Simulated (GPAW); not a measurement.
**1 ML Co on Nb(001), 3 substrate layers: which magnetic order is lowest**

A self-consistent run ends on one state, which hangs on the start. Several orders of 1 ML Co on Nb(001), 3 substrate layers are started in GPAW and their energies compared.

Method: PBE; plane waves with GPAW's PAW setups, scalar-relativistic, in GPAW 26.7.0.

Report form: the programs' logs are mostly left out.

**1. Starting point**

The cell holds 4 atoms: 3 Nb and 1 Co. Its edges and angles: a = 3.328 Å, b = 3.328 Å, c = 18.633 Å, α = 90.0°, β = 90.0°, γ = 90.0°. pseudomorphic film on the substrate's lattice, hard-sphere layer spacings, unrelaxed, 14 A of vacuum. Vacuum lies along c.

**2. Run 1 (ferro +)**

The parallel start comes first: it fits the smallest cell, keeps the most symmetry and shows whether parallel moments form.

order1.py reads:

```python
import json
import numpy as np
from ase import Atoms
from ase.parallel import paropen, parprint
from gpaw import GPAW

atoms = Atoms(['Nb', 'Nb', 'Nb', 'Co'],
    cell=[[3.3279, 0.0, 0.0],
         [0.0, 3.3279, 0.0],
         [0.0, 0.0, 18.633329]],
    scaled_positions=[[0.0, 0.0, 0.375671],
         [0.5, 0.5, 0.464971],
         [0.0, 0.0, 0.55427],
         [0.5, 0.5, 0.624329]],
    pbc=True,
    magmoms=[0.0, 0.0, 0.0, 2.0])
atoms.calc = GPAW(mode={'name': 'pw', 'ecut': 500},
    xc='PBE',
    kpts={'size': (10, 10, 1), 'gamma': True},
    occupations={'name': 'fermi-dirac', 'width': 0.05},
    convergence={'density': 1e-05, 'energy': 1e-05},
    maxiter=250,
    symmetry={'tolerance': 1e-4},
    txt='order1.txt')
e = atoms.get_potential_energy(force_consistent=True)
res = {'free_energy': e, 'energy_sigma0': atoms.get_potential_energy(), 'fermi_energy': atoms.calc.get_fermi_level()}
res['moments'] = atoms.get_magnetic_moments().tolist()
res['total'] = atoms.get_magnetic_moment()
parprint('site moments (muB):', np.round(res['moments'], 3))
parprint(f"total moment: {res['total']:.3f} muB")
parprint(f'free energy: {e:.6f} eV')
atoms.calc.write('order1.gpw')
with paropen('results.json', 'w') as f:
    json.dump(res, f)
```

Command:

```
> OMP_NUM_THREADS=1 mpirun -n 4 gpaw python order1.py > order1.log
```

The job ended after 1.7 min (4 MPI ranks of Arm Neoverse V1, shared host; peak memory 1.1 GiB; 7 min of CPU time).

Spin moment in the augmentation sphere by atom:

```csv
atom,spin moment in the augmentation sphere (μB)
Nb1,-0.06
Nb2,0.03
Nb3,-0.15
Co4,1.14
```

Numbers from this step:

| Property | Result |
| --- | --- |
| magnetization | 0.8769 μB |
| final state | ferromagnetic |

After 29 cycles the largest moment stands at 1.14 μB.

**3. Run 2 (antiferro q=(1/2,1/2,0) +-)**

Reversing part of the moments tests the sign of the couplings between them.

The cell is doubled to 8 atoms to hold this order. Its mesh is chosen so that both cells sample the same points.

order2.py reads:

```python
import json
import numpy as np
from ase import Atoms
from ase.parallel import paropen, parprint
from gpaw import GPAW

atoms = Atoms(['Nb', 'Nb', 'Nb', 'Nb', 'Nb', 'Nb', 'Co', 'Co'],
    cell=[[6.6558, 0.0, 0.0],
         [3.3279, 3.3279, 0.0],
         [0.0, 0.0, 18.633329]],
    scaled_positions=[[0.0, 0.0, 0.375671],
         [0.5, 0.0, 0.375671],
         [0.0, 0.5, 0.464971],
         [0.5, 0.5, 0.464971],
         [0.0, 0.0, 0.55427],
         [0.5, 0.0, 0.55427],
         [0.0, 0.5, 0.624329],
         [0.5, 0.5, 0.624329]],
    pbc=True,
    magmoms=[0.0, 0.0, 0.0, 0.0, 0.0, 0.0, 2.0, -2.0])
atoms.calc = GPAW(mode={'name': 'pw', 'ecut': 500},
    xc='PBE',
    kpts={'size': (5, 10, 1), 'gamma': True},
    occupations={'name': 'fermi-dirac', 'width': 0.05},
    convergence={'density': 1e-05, 'energy': 1e-05},
    maxiter=250,
    symmetry={'tolerance': 1e-4},
    txt='order2.txt')
e = atoms.get_potential_energy(force_consistent=True)
res = {'free_energy': e, 'energy_sigma0': atoms.get_potential_energy(), 'fermi_energy': atoms.calc.get_fermi_level()}
res['moments'] = atoms.get_magnetic_moments().tolist()
res['total'] = atoms.get_magnetic_moment()
parprint('site moments (muB):', np.round(res['moments'], 3))
parprint(f"total moment: {res['total']:.3f} muB")
parprint(f'free energy: {e:.6f} eV')
atoms.calc.write('order2.gpw')
with paropen('results.json', 'w') as f:
    json.dump(res, f)
```

Command:

```
> OMP_NUM_THREADS=1 mpirun -n 4 gpaw python order2.py > order2.log
```

It took 12 min on 4 MPI ranks; peak memory 2.2 GiB; 47 min of CPU time.

Spin moment in the augmentation sphere by atom:

```csv
atom,spin moment in the augmentation sphere (μB)
Nb1,0.00
Nb2,0.00
Nb3,0.04
Nb4,-0.04
Nb5,0.00
Nb6,0.00
Co7,1.30
Co8,-1.30
```

Read from the output:

```
magnetization : 0 μB
final state   : antiferromagnetic
```

It lies 26.8 meV a seeded atom under the first start, and its largest moment is 1.30 μB against 1.14 μB.

**4. Order 3, typed as antiferro q=(0,1/2,0) +-**

The cell is doubled to 8 atoms to hold this order. Its mesh is chosen so that both cells sample the same points.

order3.py reads:

```python
import json
import numpy as np
from ase import Atoms
from ase.parallel import paropen, parprint
from gpaw import GPAW

atoms = Atoms(['Nb', 'Nb', 'Nb', 'Nb', 'Nb', 'Nb', 'Co', 'Co'],
    cell=[[3.3279, 0.0, 0.0],
         [0.0, 6.6558, 0.0],
         [0.0, 0.0, 18.633329]],
    scaled_positions=[[0.0, 0.0, 0.375671],
         [0.0, 0.5, 0.375671],
         [0.5, 0.25, 0.464971],
         [0.5, 0.75, 0.464971],
         [0.0, 0.0, 0.55427],
         [0.0, 0.5, 0.55427],
         [0.5, 0.25, 0.624329],
         [0.5, 0.75, 0.624329]],
    pbc=True,
    magmoms=[0.0, 0.0, 0.0, 0.0, 0.0, 0.0, 2.0, -2.0])
atoms.calc = GPAW(mode={'name': 'pw', 'ecut': 500},
    xc='PBE',
    kpts={'size': (10, 5, 1), 'gamma': True},
    occupations={'name': 'fermi-dirac', 'width': 0.05},
    convergence={'density': 1e-05, 'energy': 1e-05},
    maxiter=250,
    symmetry={'tolerance': 1e-4},
    txt='order3.txt')
e = atoms.get_potential_energy(force_consistent=True)
res = {'free_energy': e, 'energy_sigma0': atoms.get_potential_energy(), 'fermi_energy': atoms.calc.get_fermi_level()}
res['moments'] = atoms.get_magnetic_moments().tolist()
res['total'] = atoms.get_magnetic_moment()
parprint('site moments (muB):', np.round(res['moments'], 3))
parprint(f"total moment: {res['total']:.3f} muB")
parprint(f'free energy: {e:.6f} eV')
atoms.calc.write('order3.gpw')
with paropen('results.json', 'w') as f:
    json.dump(res, f)
```

Command:

```
> OMP_NUM_THREADS=1 mpirun -n 4 gpaw python order3.py > order3.log
```

Run time: 7.9 min. Hardware: 4 MPI ranks; peak memory 1.8 GiB; 32 min of CPU time.

Spin moment in the augmentation sphere by atom:

```csv
atom,spin moment in the augmentation sphere (μB)
Nb1,0.00
Nb2,0.00
Nb3,0.03
Nb4,-0.03
Nb5,0.00
Nb6,0.00
Co7,1.11
Co8,-1.11
```

This step gave:

| Quantity | Value |
| --- | --- |
| magnetization | 0 μB |
| final state | antiferromagnetic |

It lies 1.93 meV a seeded atom over the first start, and its largest moment is 1.11 μB against 1.14 μB.

**5. Run 4 (no spin polarisation)**

This run holds no moments, which gives a state to set the others against.

nospin.py reads:

```python
import json
import numpy as np
from ase import Atoms
from ase.parallel import paropen, parprint
from gpaw import GPAW

atoms = Atoms(['Nb', 'Nb', 'Nb', 'Co'],
    cell=[[3.3279, 0.0, 0.0],
         [0.0, 3.3279, 0.0],
         [0.0, 0.0, 18.633329]],
    scaled_positions=[[0.0, 0.0, 0.375671],
         [0.5, 0.5, 0.464971],
         [0.0, 0.0, 0.55427],
         [0.5, 0.5, 0.624329]],
    pbc=True)
atoms.calc = GPAW(mode={'name': 'pw', 'ecut': 500},
    xc='PBE',
    kpts={'size': (10, 10, 1), 'gamma': True},
    occupations={'name': 'fermi-dirac', 'width': 0.05},
    convergence={'density': 1e-05, 'energy': 1e-05},
    maxiter=250,
    symmetry={'tolerance': 1e-4},
    txt='nospin.txt')
e = atoms.get_potential_energy(force_consistent=True)
res = {'free_energy': e, 'energy_sigma0': atoms.get_potential_energy(), 'fermi_energy': atoms.calc.get_fermi_level()}
parprint(f'free energy: {e:.6f} eV')
atoms.calc.write('nospin.gpw')
with paropen('results.json', 'w') as f:
    json.dump(res, f)
```

Command:

```
> OMP_NUM_THREADS=1 mpirun -n 4 gpaw python nospin.py > nospin.log
```

Wall time 41 s (4 MPI ranks); peak memory 0.9 GiB; 2.8 min of CPU time.

Read from the output:

* final state: non-magnetic (no spin polarisation)

It lies 28.2 meV a seeded atom over the first start.

**6. Ranking**

These are free energies at a smearing of 0.05 eV, so its entropy term is in the differences. They are divided by the number of seeded atoms, so that cells of unlike size compare. Wavevectors q in the names are fractions of the reciprocal vectors of the first run's cell.

Orders:

```csv
start,final state,typed order kept,energy over the lowest (meV a seeded atom),largest site moment (μB),net moment (μB a primitive cell),mesh matched,CPU time (s)
ferro +,ferromagnetic,yes,26.75,1.141,0.8769,yes,418.9
"antiferro q=(1/2,1/2,0) +-",antiferromagnetic,yes,0,1.304,0,yes,2846
"antiferro q=(0,1/2,0) +-",antiferromagnetic,yes,28.68,1.109,0,yes,1898
no spin polarisation,non-magnetic,-,54.92,0,0,yes,165
```

**7. Results**

| Quantity | Value |
| --- | --- |
| lowest state found | antiferromagnetic (typed antiferro q=(1/2,1/2,0) +-) |
| largest site moment | 1.30 μB |
| next state | ferromagnetic, 26.8 meV a seeded atom higher |
| energy gained by spin polarisation | 54.9 meV a seeded atom |

The lowest state found is antiferromagnetic, reached from the start antiferro q=(1/2,1/2,0) +-, with moments up to 1.30 μB. The next state costs 27 meV a seeded atom. Only 4 starts are shown; other collinear patterns, canted and longer-period orders are not.

[Logs and program files are shortened in this print: banners, set-up blocks, solver, clock and traceback lines can be left out without a mark of their own.]

[Logs are printed without paths, hosts, clocks, repeated set-up lines and the standing remarks that a program may print on its own settings, such as how far it seeks lower states.]

[Hosts, paths, dates, database ids (printed as entryN), source tags and the programs' standing remarks are cut or masked in the printed files.]

[Where a cell is said to come from a database of computed structures, the database is the Materials Project.]
